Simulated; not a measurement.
## Au on Al(110), quarter in the top layer, both faces: core shifts and d bands

Aim: core-level shifts, shell centres and work function of Au on Al(110), quarter in the top layer, both faces. Spin–orbit coupling is left out of the bands throughout.

Main program and level: unnamed code; DFT, PBEsol, plane-wave PAW, default files, scalar-relativistic.

**1. Set-up**

The cell holds 6 atoms: 6 Al. Cell: a = 4.040 Å, b = 2.857 Å, c = 21.142 Å, α = 90.0°, β = 90.0°, γ = 90.0°. It derives from Al. Vacuum lies along c.

**2. The clean face**

The clean face is the reference for what the added atoms change.

File input.yaml:

```yaml
crystal:
  lattice:
    - [4.04, 0.0, 0.0]
    - [0.0, 2.856711396, 0.0]
    - [0.0, 0.0, 21.14177849]
  atoms:
    - { symbol: Al, position: [0.0, 0.0, 0.668902027] }
    - { symbol: Al, position: [0.5, 0.5, 0.601341216] }
    - { symbol: Al, position: [0.0, 0.0, 0.533780405] }
    - { symbol: Al, position: [0.5, 0.5, 0.466219595] }
    - { symbol: Al, position: [0.0, 0.0, 0.398658784] }
    - { symbol: Al, position: [0.5, 0.5, 0.331097973] }
kpoints:
  mp_grid: { grid: [10, 14, 1] }
scf:
  occupations: { method: fermi_dirac, width: 0.05 }
  n_extra_bands: 12
hamiltonian:
  xc: pbesol
  pseudopotentials: { kind: paw }
output:
  forces: true
  write_potential: true
  volumetric_format: []
  efg: { contact_densities: true }
  dos:
    projected: true
    de: 0.05
    e_range: [-30, 12]
    method: { smearing: { sigma: 0.1, scheme: gaussian } }
relax:
  f_tol: 0.03
  max_steps: 50
  constraints: [{ sites: [3] }]
```

On the command line:

```sh
> dft run input.yaml --threads 4 --pin off --max-ram 12288MiB --backend cpu --events-out ev --progress --plain --runs-dir out
```

Numbers of over 12 decimals in the logs are rounded to 6 here.

Output:

```text
Warning: crystal.symmetry: narrowed to the stabiliser of the relax constraints — unitary ops 8 → 4; lowered at sites 2, 3 (the operations that carried what is held of a site onto what its image site leaves free; the constrained walk keeps no symmetry that its constraints do not admit)
scf.n_extra_bands = 12 over 9 filled bands (N_el = 18.0): the run solves 21 bands
Engine: dft, aarch64-unknown-linux-gnu
Pseudopotentials: kind: paw
Pseudopotential: Al, paw, valence charge 3, recommended cutoff 420 eV (normal), Al.paw
Functional definition: PBEsol
  exchange = pbesol_x
  correlation = pbesol_c
Crystal: 6 atoms, lattice volume = 244.000 Å³
Basis set: ecut = 420 eV, 4783 PW (Γ), exchange–correlation on 60×40×288 points (8 copies of the dense FFT grid, shifted against one another)
Bands: 21, of which v1, the nominal top of the filled ones, is band 9 counted from 1 (8 counted from 0)
Symmetry: 4 space group operations
k-points: 48 of 140
Non-local potential: Al, projectors of the file, l = 0: 2, l = 1: 2, l = 2: 1
PAW form: soft (Blöchl's): semilocal exchange-correlation on the pseudo side does not see the compensation charge
PAW frozen core: Al, regenerated for the run's functional, and the local potential with it (the file was generated under x = pbe(κ = 0.804, μ = 0.219515), c = pbe(β = 0.066725))
PAW one-centre angular grid: Al, 110 points (default); XC on 64 Gauss nodes
Initial density: superposition of atomic densities (neutral atoms: chi_scale 0, normalization atom), corrected by the library's trained network
Initial wavefunctions: pseudopotential atomic-orbital guess
Functional: x = pbesol(κ = 0.804, μ = 0.123457), c = pbesol(β = 0.046)
SCF iter   1: F=—  HF=-3145.512115 eV  |F-HF|=—  |Δ(HF+E_count)|=         —  Δρ=1.53e-3  dr2=1.48e-2  ethr=1.77e-3  ⟨swp⟩=8.5  Hψ=7057  notcnv=0  defer=47
preconditioner: auto → LDOS  [metal: Δε(μ)=0.005 eV  Ē_g=7.705 eV  σ=0.050 eV  W_gap=0.03  n_scr=20 (ndim 8)  ℏωp=10.1 eV  f_vac=0.450  D(μ)=4.29/eV (n_scr^D=22)  β→1.0]
SCF iter   2: F=—  HF=-3145.511105 eV  |F-HF|=—  |Δ(HF+E_count)|=   1.01e-3  Δρ=4.78e-4  dr2=9.60e-4  ethr=8.25e-5  ⟨swp⟩=2.7  Hψ=2001  notcnv=0  defer=172
SCF iter   3: F=—  HF=-3145.511277 eV  |F-HF|=—  |Δ(HF+E_count)|=   1.71e-4  Δρ=1.67e-4  dr2=2.24e-4  ethr=5.34e-6  ⟨swp⟩=2.3  Hψ=1395  notcnv=0  defer=172
iter 4 did not close the SCF: its close was put off for the readings that it lacked (scf_convergence_deferred on its scf_iter line)
SCF iter   4: F=-3145.511256 eV  HF=-3145.511262 eV  |F-HF|=5.85e-6  |Δ(HF+E_count)|=   1.48e-5  Δρ=4.50e-5  dr2=1.36e-5  ethr=1.24e-6  ⟨swp⟩=2.6  Hψ=1287  notcnv=0  defer=172
iter 5 did not close the SCF: its close was put off for the readings that it lacked (scf_convergence_deferred on its scf_iter line)
SCF iter   5: F=-3145.511263 eV  HF=-3145.511263 eV  |F-HF|=4.72e-8  |Δ(HF+E_count)|=   7.61e-7  Δρ=7.57e-6  dr2=3.24e-7  ethr=7.58e-8  ⟨swp⟩=2.4  Hψ=1321  notcnv=0  defer=172
SCF iter   6: F=-3145.511263 eV  HF=-3145.511263 eV  |F-HF|=4.04e-9  |Δ(HF+E_count)|=   1.96e-7  Δρ=1.78e-6  dr2=1.84e-8  ethr=1.80e-9  ⟨swp⟩=13.4  Hψ=7452  notcnv=0
SCF 1 converged in 6 iterations: F = -3145.511263 eV  dr2 = 1.84e-8
  greatest PAW one-centre occupation: 0.487 electrons in one spin orbital (limit 2), on the Al atom at site 5 (counted from 0), in its partial waves of l = 0
relax step   1: F+E_penalty+E_count = -3145.51126276 eV  Δ(F+E_penalty+E_count) = +0.000e0 eV  max|allowed force component| = 2.955e-1 eV/Å  Δτ_max = 0.0000 Å  (6 SCF iters, dr2 threshold 2.25e-5 eV, accepted)
Initial density: handed on by an earlier stage of this run
Initial wavefunctions: those handed on with the density
iter 1 solved again at ethr=4.00e-4 eV; its pass at ethr=3.10e-3 eV (dr2=7.20e-2 eV) is discarded
SCF iter   1: F=—  HF=-3145.575674 eV  |F-HF|=—  |Δ(HF+E_count)|=         —  Δρ=2.31e-3  dr2=7.64e-2  ethr=4.00e-4  ⟨swp⟩=1.9  Hψ=5398  notcnv=0  defer=185
preconditioner: auto → LDOS  [metal: Δε(μ)=0.016 eV  Ē_g=7.822 eV  σ=0.050 eV  W_gap=0.08  n_scr=20 (ndim 8)  ℏωp=10.1 eV  f_vac=0.460  D(μ)=3.42/eV (n_scr^D=16)  β→1.0]
SCF iter   2: F=—  HF=-3145.565951 eV  |F-HF|=—  |Δ(HF+E_count)|=   9.72e-3  Δρ=1.06e-3  dr2=6.69e-3  ethr=4.00e-4  ⟨swp⟩=2.9  Hψ=1471  notcnv=0  defer=185
SCF iter   3: F=—  HF=-3145.565429 eV  |F-HF|=—  |Δ(HF+E_count)|=   5.21e-4  Δρ=2.46e-4  dr2=8.05e-4  ethr=3.72e-5  ⟨swp⟩=2.2  Hψ=1430  notcnv=0  defer=188
SCF iter   4: F=—  HF=-3145.565418 eV  |F-HF|=—  |Δ(HF+E_count)|=   1.08e-5  Δρ=6.93e-5  dr2=7.12e-5  ethr=4.47e-6  ⟨swp⟩=2.0  Hψ=1300  notcnv=0  defer=188
SCF iter   5: F=-3145.565411 eV  HF=-3145.565412 eV  |F-HF|=6.28e-7  |Δ(HF+E_count)|=   6.66e-6  Δρ=1.34e-5  dr2=1.75e-6  ethr=3.03e-8  ⟨swp⟩=15.7  Hψ=8125  notcnv=0
SCF 2 converged in 5 iterations: F = -3145.565411 eV  dr2 = 1.75e-6
  greatest PAW one-centre occupation: 0.482 electrons in one spin orbital (limit 2), on the Al atom at site 0 (counted from 0), in its partial waves of l = 0
relax step   2: F+E_penalty+E_count = -3145.56541120 eV  Δ(F+E_penalty+E_count) = -5.415e-2 eV  max|allowed force component| = 1.057e-1 eV/Å  Δτ_max = 0.1549 Å  (5 SCF iters, dr2 threshold 5.46e-6 eV, accepted)
SCF iter   1: F=—  HF=-3145.573706 eV  |F-HF|=—  |Δ(HF+E_count)|=         —  Δρ=1.23e-3  dr2=1.72e-2  ethr=1.12e-3  ⟨swp⟩=4.0  Hψ=3461  notcnv=0  defer=163
preconditioner: auto → LDOS  [metal: Δε(μ)=0.063 eV  Ē_g=7.804 eV  σ=0.050 eV  W_gap=0.30  n_scr=20 (ndim 8)  ℏωp=10.1 eV  f_vac=0.462  D(μ)=3.23/eV (n_scr^D=10)  β→1.0]
SCF iter   2: F=—  HF=-3145.571189 eV  |F-HF|=—  |Δ(HF+E_count)|=   2.52e-3  Δρ=3.79e-4  dr2=1.80e-3  ethr=9.57e-5  ⟨swp⟩=2.2  Hψ=1857  notcnv=0  defer=191
SCF iter   3: F=—  HF=-3145.571121 eV  |F-HF|=—  |Δ(HF+E_count)|=   6.79e-5  Δρ=7.82e-5  dr2=7.71e-5  ethr=1.00e-5  ⟨swp⟩=1.8  Hψ=1082  notcnv=0  defer=191
SCF iter   4: F=—  HF=-3145.571179 eV  |F-HF|=—  |Δ(HF+E_count)|=   5.80e-5  Δρ=2.83e-5  dr2=7.80e-6  ethr=4.29e-7  ⟨swp⟩=2.2  Hψ=1174  notcnv=0  defer=191
SCF iter   5: F=—  HF=-3145.571179 eV  |F-HF|=—  |Δ(HF+E_count)|=   6.67e-7  Δρ=5.71e-6  dr2=2.79e-7  ethr=4.33e-8  ⟨swp⟩=2.2  Hψ=1191  notcnv=0  defer=191
SCF iter   6: F=-3145.571179 eV  HF=-3145.571179 eV  |F-HF|=6.44e-9  |Δ(HF+E_count)|=   6.09e-8  Δρ=1.47e-6  dr2=1.74e-8  ethr=5.56e-10  ⟨swp⟩=14.5  Hψ=6694  notcnv=0
SCF 3 converged in 6 iterations: F = -3145.571179 eV  dr2 = 1.74e-8
  greatest PAW one-centre occupation: 0.480 electrons in one spin orbital (limit 2), on the Al atom at site 5 (counted from 0), in its partial waves of l = 0
relax step   3: F+E_penalty+E_count = -3145.57117869 eV  Δ(F+E_penalty+E_count) = -5.767e-3 eV  max|allowed force component| = 3.429e-2 eV/Å  Δτ_max = 0.0657 Å  (6 SCF iters, accepted)
SCF iter   1: F=—  HF=-3145.571543 eV  |F-HF|=—  |Δ(HF+E_count)|=         —  Δρ=2.35e-4  dr2=7.63e-4  ethr=3.70e-5  ⟨swp⟩=2.0  Hψ=2585  notcnv=0  defer=192
preconditioner: auto → LDOS  [metal: Δε(μ)=0.040 eV  Ē_g=7.793 eV  σ=0.050 eV  W_gap=0.19  n_scr=20 (ndim 8)  ℏωp=10.1 eV  f_vac=0.462  D(μ)=3.26/eV (n_scr^D=10)  β→1.0]
SCF iter   2: F=—  HF=-3145.571454 eV  |F-HF|=—  |Δ(HF+E_count)|=   8.89e-5  Δρ=5.75e-5  dr2=4.88e-5  ethr=4.24e-6  ⟨swp⟩=2.3  Hψ=1726  notcnv=0  defer=192
SCF iter   3: F=—  HF=-3145.571504 eV  |F-HF|=—  |Δ(HF+E_count)|=   5.03e-5  Δρ=1.68e-5  dr2=1.83e-6  ethr=2.71e-7  ⟨swp⟩=1.6  Hψ=1079  notcnv=0  defer=192
SCF iter   4: F=-3145.571505 eV  HF=-3145.571505 eV  |F-HF|=3.32e-8  |Δ(HF+E_count)|=   6.16e-7  Δρ=2.59e-6  dr2=3.35e-8  ethr=5.56e-10  ⟨swp⟩=14.1  Hψ=7028  notcnv=0
SCF 4 converged in 4 iterations: F = -3145.571505 eV  dr2 = 3.35e-8
  greatest PAW one-centre occupation: 0.481 electrons in one spin orbital (limit 2), on the Al atom at site 5 (counted from 0), in its partial waves of l = 0
relax step   4: F+E_penalty+E_count = -3145.57150476 eV  Δ(F+E_penalty+E_count) = -3.261e-4 eV  max|allowed force component| = 2.339e-3 eV/Å  Δτ_max = 0.0126 Å  (4 SCF iters, accepted)
NSCF: frozen V_eff on 48 k-points
the band table was solved once a step of the walk had ended and its energy, with any forces and stress, was formed, with the checks that follow a solve (8396 applications of the Hamiltonian). They found nothing against the state; the energy, forces and stress were not computed again (output.eigenvalues in the input reference)
WARN: The output density's exchange-correlation potential varies sharply where the density is thin. Do not read a vacuum level from v_tot or v_xc, or from such a field of the output density. On a cell that repeats whose density bears no net charge and no dipole along the vacuum's axis use v_es (v_loc + v_h of the components); under efield.dipole_correction with no amplitude use v_es + v_field, which holds any externa [...]
SCF converged after 4 iterations
Free energy (F): -3145.571505 eV
Harris-Foulkes:  -3145.571505 eV  (|F-HF|=3.32e-8)
Internal energy: -3145.544540 eV  (E = F + TS)
E sigma→0 (E₀):  -3145.558023 eV
Entropy (-TS):   -0.026964 eV (-4.494 meV/atom)
Fermi energy:    0.933439 eV
--- Per-component energies (eV) ---
  E_band       = -59.382789
  E_kinetic    = 132.121069
  E_local      = -3157.938783  (includes V_loc(G=0)·N_el)
  E_nonlocal   = 63.439593
  E_hartree    = 1547.551943
  E_xc         = -232.971429
  E_vxc        = -170.379313  (∫ρ·V_xc dr)
  E_paw        = -2728.269744  (= ΣΔE_a)
  E_vpaw       = -21.733901  (= ΣTr[D̂ρ^β])
  E_aug_tail   = -0.000014  (compensation charges beyond the density's cutoff)
  E_ewald      = 1230.407991
  E_core_change = 0.114834  (= ΣΔE_core)
  E_smearing   = -0.026964  (= −TS)
  E_closure    = 0.000000  (closes the sum)
  Σ components = -3145.571505   (vs F -3145.571505, Δ=0.00e0)
--- Forces (eV/Å), atoms counted from 1 ---
  atom   1  Al     0.00000000     0.00000000     0.00162856
  atom   2  Al     0.00000000     0.00000000    -0.00107005
  atom   3  Al     0.00000000     0.00000000    -0.00097874
  atom   4  Al     0.00000000     0.00000000    -0.00157371
  atom   5  Al     0.00000000     0.00000000     0.00233871
  atom   6  Al     0.00000000     0.00000000    -0.00037704
  max |Σ_I F_I| component: 3.23e-5 eV/Å
--- PAW observables at the nuclei: V_zz in 10²¹ V/m², potentials from the cell's mean, atoms counted from 1 ---
  atom   1  Al V_zz =    +1.752219   η = 0.4561   by run symmetry: allowed
            electrostatic potential = -1221.310720 V   contact ρ = 10048.251248 e/Å³
  atom   2  Al V_zz =    +0.750300   η = 0.6926   by run symmetry: allowed
            electrostatic potential = -1221.349478 V   contact ρ = 10045.863813 e/Å³
  atom   3  Al V_zz =    -0.696684   η = 0.2635   by run symmetry: allowed
            electrostatic potential = -1221.430393 V   contact ρ = 10045.337826 e/Å³
  atom   4  Al V_zz =    -0.696415   η = 0.2629   by run symmetry: allowed
            electrostatic potential = -1221.429729 V   contact ρ = 10045.338145 e/Å³
  atom   5  Al V_zz =    +0.751304   η = 0.6909   by run symmetry: allowed
            electrostatic potential = -1221.348302 V   contact ρ = 10045.864926 e/Å³
  atom   6  Al V_zz =    +1.754175   η = 0.4555   by run symmetry: allowed
            electrostatic potential = -1221.309806 V   contact ρ = 10048.252460 e/Å³
--- Band table (eV; the first three rows and the last of 48) ---
  k-point 0: bands = [... 5 lower, -1.5629, -0.6431, -0.3688, 0.8624, 0.8909, 1.2032, 3.1592, 3.3845, ... 8 higher]
  k-point 1: bands = [... 5 lower, -1.4770, -0.5589, -0.2808, 0.9400, 0.9762, 1.2871, 3.2316, 3.4532, ... 8 higher]
  k-point 2: bands = [... 5 lower, -1.2224, -0.3062, -0.0227, 1.1419, 1.2243, 1.5391, 2.9202, 3.4210, ... 8 higher]
  k-point 47: bands = [... 5 lower, -2.3215, -1.9794, -1.9793, -0.5835, -0.5834, 0.3408, 0.3408, 2.2782, ... 8 higher]
--- Relaxed structure (4 steps of the walk, 4 accepted, 0 SCFs on fresh bases) ---
  F+E_penalty+E_count = -3145.57150476 eV   max|allowed force component| = 2.339e-3 eV/Å
  atoms:
    - { symbol: Al, position: [0.0, 0.0, 0.659444] }
    - { symbol: Al, position: [0.5, 0.5, 0.600817] }
    - { symbol: Al, position: [0.0, 0.0, 0.528771] }
    - { symbol: Al, position: [0.5, 0.5, 0.466219595] }
    - { symbol: Al, position: [0.0, 0.0, 0.394148] }
    - { symbol: Al, position: [0.5, 0.5, 0.335520] }
```

It took 15 s on 4 threads of Arm Neoverse V2, shared host; peak memory 0.6 GiB; 57 s of CPU time.

Relaxation path:

```
step  energy less that of the first step (eV)  largest force component (eV/Å)
   1                                   0.0000                          0.2955
   2                                  -0.0541                          0.1057
   3                                  -0.0599                          0.0343
   4                                  -0.0602                          0.0023
```

The atoms that moved most (Å):

```
atom     dx     dy      dz  length
 Al1  0.000  0.000  -0.200   0.200
 Al3  0.000  0.000  -0.106   0.106
 Al5  0.000  0.000  -0.095   0.095
 Al6  0.000  0.000   0.093   0.093
 Al2  0.000  0.000  -0.011   0.011
```

Final coordinates:

```cif
data_structure
_symmetry_space_group_name_H-M 'P 1'
_symmetry_Int_Tables_number 1
_cell_length_a 4.0400
_cell_length_b 2.8567
_cell_length_c 21.1418
_cell_angle_alpha 90.000
_cell_angle_beta 90.000
_cell_angle_gamma 90.000
_cell_volume 244.00
loop_
_atom_site_label
_atom_site_type_symbol
_atom_site_fract_x
_atom_site_fract_y
_atom_site_fract_z
_atom_site_occupancy
Al1 Al 0.00000 0.00000 0.65944 1
Al2 Al 0.50000 0.50000 0.60082 1
Al3 Al 0.00000 0.00000 0.52877 1
Al4 Al 0.50000 0.50000 0.46622 1
Al5 Al 0.00000 0.00000 0.39415 1
Al6 Al 0.50000 0.50000 0.33552 1
```

Numbers from this step:

```yaml
free_energy: -3145.5715 eV
energy_at_zero_smearing: -3145.5580 eV
smearing_term_ts: 0.02696 eV
fermi_energy: 0.9334 eV
symmetry_operations: 4
zero_of_energy: Fermi level
share_of_occupied_states_in_no_projected_shell: 0.0161 of the occupied states in the window
dos_at_the_fermi_level: 3.291 states/eV/cell
work_function_upper_face: 3.932 eV
work_function_lower_face: 3.932 eV
```

The DOS has structure finer than the step of the table below, so its rows give means over 0.5 eV, whole bins alone (the curve runs from -12.6 to 4.12 eV). Peaks (eV: height): total -5.08: 2.65, -3.17: 2.94, -2.17: 3.42, 0.53: 4.51, 1.12: 3.71, 1.52: 3.29, 3.23: 5.04; Al 3p -2.17: 2.57, -1.57: 2.32, 0.53: 3.31, 1.12: 2.40, 1.52: 2.33, 2.12: 2.55, 3.23: 3.37; Al 3s -5.08: 0.895, -4.47: 0.938, -0.07: 1.23, 1.12: 1.04, 2.33: 0.830, 3.12: 0.956, 3.92: 0.906.

Table of DOS by E, zero at the Fermi level; means over each step; values in states/eV/cell:

```
E (eV)  total   Al 3p   Al 3s
 -11.5      0       0       0
 -11.0  0.110  0.0240  0.0860
 -10.5  0.489   0.178   0.311
 -10.0  0.508   0.264   0.243
  -9.5  0.873   0.477   0.395
  -9.0  0.905   0.525   0.378
  -8.5   1.10   0.694   0.407
  -8.0  0.991   0.633   0.355
  -7.5   1.46   0.915   0.541
  -7.0   1.42   0.881   0.532
  -6.5   1.55    1.01   0.535
  -6.0   1.56   0.990   0.554
  -5.5   1.28   0.789   0.477
  -5.0   2.09    1.36   0.706
  -4.5   2.13    1.34   0.765
  -4.0   1.85    1.14   0.681
  -3.5   2.09    1.45   0.609
  -3.0   2.25    1.56   0.649
  -2.5   2.33    1.75   0.537
  -2.0   2.89    2.15   0.685
  -1.5   2.47    1.85   0.558
  -1.0   1.93    1.37   0.497
  -0.5   2.14    1.38   0.673
   0.0   3.28    2.05    1.07
   0.5   3.49    2.47   0.849
   1.0   2.69    1.82   0.699
   1.5   2.69    1.82   0.670
   2.0   3.05    1.97   0.756
   2.5   3.21    2.11   0.698
   3.0   3.89    2.57   0.793
   3.5   2.95    1.89   0.548
```

From the Fermi level. The planar mean, electrostatic potential by z:

```
z (Å)  planar mean, electrostatic potential (eV)
  0.0                                       3.93
  0.5                                       3.93
  1.0                                       3.93
  1.5                                       3.93
  2.0                                       3.93
  2.5                                       3.93
  3.0                                       3.93
  3.5                                       3.93
  4.0                                       3.92
  4.5                                       3.88
  5.0                                       3.75
  5.5                                       3.28
  6.0                                       1.80
  6.5                                      -1.95
  7.0                                      -3.88
  7.5                                      -5.93
  8.0                                      -5.63
  8.5                                      -4.34
  9.0                                      -4.46
  9.5                                      -4.37
 10.0                                      -4.56
 10.5                                      -5.97
 11.0                                      -4.64
 11.5                                      -4.35
 12.0                                      -4.47
 12.5                                      -4.34
 13.0                                      -5.47
 13.5                                      -6.11
 14.0                                      -3.98
 14.5                                      -2.19
 15.0                                       1.61
 15.5                                       3.22
 16.0                                       3.73
 16.5                                       3.87
 17.0                                       3.92
 17.5                                       3.93
 18.0                                       3.93
 18.5                                       3.93
 19.0                                       3.93
 19.5                                       3.93
 20.0                                       3.93
 20.5                                       3.93
```

Recipe: projected DOS times atomic cross section and asymmetry factor (unpolarised light, 90° from the beam), occupied states only, Fermi edge at 77 K, a Lorentzian width of 0.05 eV growing by 0.03 eV per eV of binding energy, and a resolution of 0.45 eV. Each atom is damped by exp[−depth/(λ cos θ)], θ = 0° from the normal, λ from the universal curve. Curves are cut 10 eV under the photon energy, above any shell that the free atom's threshold puts out of reach, or at the lower edge of the window: 11.2 eV at 21.2 eV, 12.6 eV at 100 eV, 12.6 eV at 900 eV, 12.6 eV at 1486.7 eV and 12.6 eV at 8047.8 eV. Matrix elements of the solid and inelastic losses aren't modelled, nor non-dipole terms, which matter above 3 keV.

Share of each shell in the spectrum's area (%), by photon energy:

```
shell  21.2 eV  100 eV  900 eV  1486.7 eV  8047.8 eV
Al 3s     63.5    41.6    76.2       84.0       96.7
Al 3p     36.5    58.4    23.8       16.0        3.3
```

Cross sections used, in Mb an electron:

```
shell  21.2 eV  100 eV  900 eV  1486.7 eV  8047.8 eV
Al 3s     0.15   0.053  0.0011     3.5e-4     4.3e-6
Al 3p    0.070   0.040  1.9e-4     4.0e-5     1.0e-7
```

At the Fermi level the DOS is 3.29 states/eV a cell, and on the broadened curves Al 3p holds 59 % of the total there.

(Part 1 of 4 ends here.)

[Logs are printed without paths, hosts, clocks, repeated set-up lines and the standing remarks that a program may print on its own settings, such as how far it seeks lower states.]

[Hosts, paths, dates, database ids (printed as entryN), source tags and the programs' standing remarks are cut or masked in the printed files.]

[Maps of the electrostatic potential energy from the program leave out the sawtooth potential of an applied field or a dipole correction, so their vacuum need not be flat; work functions include it.]
